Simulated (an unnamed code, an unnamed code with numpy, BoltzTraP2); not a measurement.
# Strain and the band edges of BeTe2Pb (invented, CuAu-ordered zincblende type), part 2 of 2

Aim: how do the band edges of BeTe2Pb (invented, CuAu-ordered zincblende type) move and split under small strains? The cell was relaxed beforehand at this level; its volume lies 14.7 % over that of the starting entry.

unnamed code; DFT PBEsol, scalar-relativistic, plane waves, PAW.

So far. Step 5 (Strained cell: uniform, -0.5 %): The pressure is 0.66 GPa.

### 8. Strained cell: along z, +0.5 % (continued)

From the run's Fermi level; bands 1 to 24 are filled. Levels at the listed points:

```tsv
k1	k2	k3	band 22 (eV)	band 23 (eV)	band 24 (eV)	band 25 (eV)	band 26 (eV)	band 27 (eV)
0.5	0.5	0	-3.287	-3.082	-2.355	0.0507	0.0507	2.263
0	0.5	0.5	-2.341	-2.154	-1.073	0.1148	2.539	2.649
0.5	0	0.5	-2.341	-2.154	-1.073	0.1148	2.539	2.649
0	0.5	0	-2.158	-1.117	-0.0507	1.571	2.258	2.32
0.5	0	0	-2.158	-1.117	-0.0507	1.571	2.258	2.32
```

### 9. Strained cell: along z, -0.5 %

The same strain reversed: the difference of the two runs gives the linear term.

The cell differs from the one that the last finished run ended in (c 7.162 → 7.090 Å).

Contents of input.yaml:

```yaml
crystal:
  lattice:
    - [4.2215587789, 0.0, 0.0]
    - [0.0, 4.2215587789, 0.0]
    - [0.0, 0.0, 7.0902842674]
  atoms:
    - { symbol: Be, position: [0.0, 0.0, 0.0] }
    - { symbol: Pb, position: [0.5, 0.5, 0.5] }
    - { symbol: Te, position: [0.0, 0.5, 0.1809495286] }
    - { symbol: Te, position: [0.5, 0.0, 0.8190504714] }
kpoints:
  mp_grid: { grid: [8, 8, 4] }
hamiltonian:
  xc: pbesol
scf:
  occupations: { method: gaussian, width: 0.01 }
  n_extra_bands: 8
output:
  forces: true
  stress: true
  eigenvalues: true
  eigenstates:
    kpoints:
      - [0.5, 0.5, 0.0]
      - [0.0, 0.5, 0.5]
      - [0.5, 0.0, 0.5]
      - [0.0, 0.5, 0.0]
      - [0.5, 0.0, 0.0]
  write_potential: true
  volumetric_format: npy
relax:
  adjacent_minimum: "off"
  f_tol: 0.002
  max_steps: 30
```

Launch:

```bash
$ dft run input.yaml --threads 2 --pin off --max-ram 5120MiB --backend cpu --events-out ev --progress --plain --runs-dir out
```

Numbers of over 12 decimals in the logs are rounded to 6 here.

Output:

```text
[...]
Crystal: 4 atoms, lattice volume = 126.360 Å³
Basis set: ecut = 420 eV, 2451 PW (Γ), exchange–correlation on 60×60×96 points (8 copies of the dense FFT grid, shifted against one another)
Bands: 32, of which v1, the nominal top of the filled ones, is band 24 counted from 1 (23 counted from 0)
Symmetry: 8 space group operations
[...]
--- Relaxed structure (4 steps of the walk, 3 accepted, 0 SCFs on fresh bases) ---
  F+E_penalty+E_count = -25648.69901501 eV   max|allowed force component| = 1.741e-5 eV/Å
  atoms:
    - { symbol: Be, position: [0, 0.0, 0.0] }
    - { symbol: Pb, position: [0.500000, 0.500000, 0.500000] }
    - { symbol: Te, position: [0, 0.500000, 0.180716] }
    - { symbol: Te, position: [0.500000, 0.0, 0.819284] }
[key lines of the parts left out:]
SCF converged after 2 iterations
Free energy (F): -25648.699015 eV
Fermi energy:    7.260401 eV
P = ⅓ Tr σ = 0.2799 GPa (2.799 kbar)
```

Wall time 8.4 s (2 threads of AMD EPYC 9R45, shared host); peak memory 0.54 GiB.

From the run's Fermi level; bands 1 to 24 are filled. Levels at the listed points:

```tsv
k1	k2	k3	band 22 (eV)	band 23 (eV)	band 24 (eV)	band 25 (eV)	band 26 (eV)	band 27 (eV)
0.5	0.5	0	-3.332	-3.14	-2.404	0.0258	0.0258	2.247
0	0.5	0.5	-2.36	-2.248	-1.151	0.1396	2.469	2.612
0.5	0	0.5	-2.36	-2.248	-1.151	0.1396	2.469	2.612
0	0.5	0	-2.251	-1.198	-0.0258	1.601	2.254	2.261
0.5	0	0	-2.251	-1.198	-0.0258	1.601	2.254	2.261
```

### 10. Deformation potentials

Levels of different cells share no zero. Differences between bands need none; single edges are taken against the potential at the nuclei and a deep semicore band.

This step: DFT PBEsol, scalar-relativistic, plane waves, PAW (unnamed code with numpy post-processing).

This step gave:

* modulus for uniform scaling (Voigt): 41.1 GPa
* conduction volume potential: 0.047 eV, from the deepest semicore band
* valence volume potential: -3.629 eV, from the deepest semicore band
* longitudinal constants: 55, 55, 82.9 GPa, along x, y and z of the run's Cartesian frame, ions relaxed
* effective acoustic potentials: 2.11, 5.66 eV, electrons and holes, as the scattering model takes them: the volume part, with a shear part where a uniaxial potential or b and d were obtained; below cubic symmetry the r.m.s. over the strain directions that were run, each counted once
* bulk modulus: 36.6 GPa
* volume deformation potential of the gap: 3.675 eV, dE_gap/dlnV
* pressure coefficient of the gap: -84.6 meV/GPa

Central differences at +-0.005; hydro per unit volume strain; mean over a degenerate set; potential at the nuclei: smooth potential under a Gaussian of 0.2 Å, mean over atoms; neither reference gives absolute potentials. Deformation, by row:

```tsv
strain	band	point	kx (Å⁻¹)	ky (Å⁻¹)	kz (Å⁻¹)	dE/d(strain), from the electrostatic potential at the nuclei (eV)	the same from the deepest semicore band (eV)	lowest branch less the mean (eV)	highest branch less the mean (eV)
hydro	conduction	M	-0.744	-0.744	0	1.654	0.047	0	0
hydro	conduction	R	0	-0.744	-0.441	0.158	-1.449	-	-
hydro	valence	X	0	-0.744	0	-2.022	-3.629	-	-
xx	conduction	M	-0.744	-0.744	0	2.715	1.153	-1.751	1.751
xx	conduction	R	0	-0.744	-0.441	2.45	0.889	-	-
xx	conduction	R	-0.744	0	-0.441	3.465	1.903	-	-
xx	valence	X	0	-0.744	0	-3.496	-5.057	-	-
xx	valence	X	-0.744	0	0	2.857	1.295	-	-
zz	conduction	M	-0.744	-0.744	0	-0.452	-2.12	0	0
zz	conduction	R	0	-0.744	-0.441	-5.417	-7.086	-	-
zz	valence	X	0	-0.744	0	-5.428	-7.097	-	-
```

One per cent more volume, by uniform scaling, moves the gap of 0.08 eV by +37 meV.

### 11. Outcome

| Item | Value |
| --- | --- |
| modulus for uniform scaling (Voigt) | 41.1 GPa |
| conduction volume potential | 0.047 eV, from the deepest semicore band |
| valence volume potential | -3.629 eV, from the deepest semicore band |
| longitudinal constants | 55, 55, 82.9 GPa, along x, y and z of the run's Cartesian frame, ions relaxed |
| effective acoustic potentials | 2.11, 5.66 eV, electrons and holes, as the scattering model takes them: the volume part, with a shear part where a uniaxial potential or b and d were obtained; below cubic symmetry the r.m.s. over the strain directions that were run, each counted once |
| bulk modulus | 36.6 GPa |
| volume deformation potential of the gap | 3.675 eV, dE_gap/dlnV |
| pressure coefficient of the gap | -84.6 meV/GPa |

In words: The gap changes by 3.67 eV per unit of uniform volume strain, and by -85 meV per GPa of hydrostatic pressure. Uniform shrinking of the cell narrows the gap. Pressure strains the axes unevenly, so the pressure coefficient follows from the strain along each axis and is not the volume potential over the bulk modulus. Differences between bands need no reference. Shifts of a single edge depend on the reference, and neither one used here is absolute. Spin–orbit coupling is left out, which can shift and split bands of the heavier elements. The structure was built on a prototype and is not known to exist; its stability against other structures was not tested. Below cubic symmetry pressure strains the axes unequally, so the pressure coefficient is built from the potentials along the axes and differs from −a/B.

[Launcher and loader lines and one remark on files are left out of these logs.]

[Logs are printed without paths, hosts, clocks, repeated set-up lines and the standing remarks that a program may print on its own settings, such as how far it seeks lower states.]

[Hosts, paths, dates, database ids (printed as entryN), source tags and the programs' standing remarks are cut or masked in the printed files.]
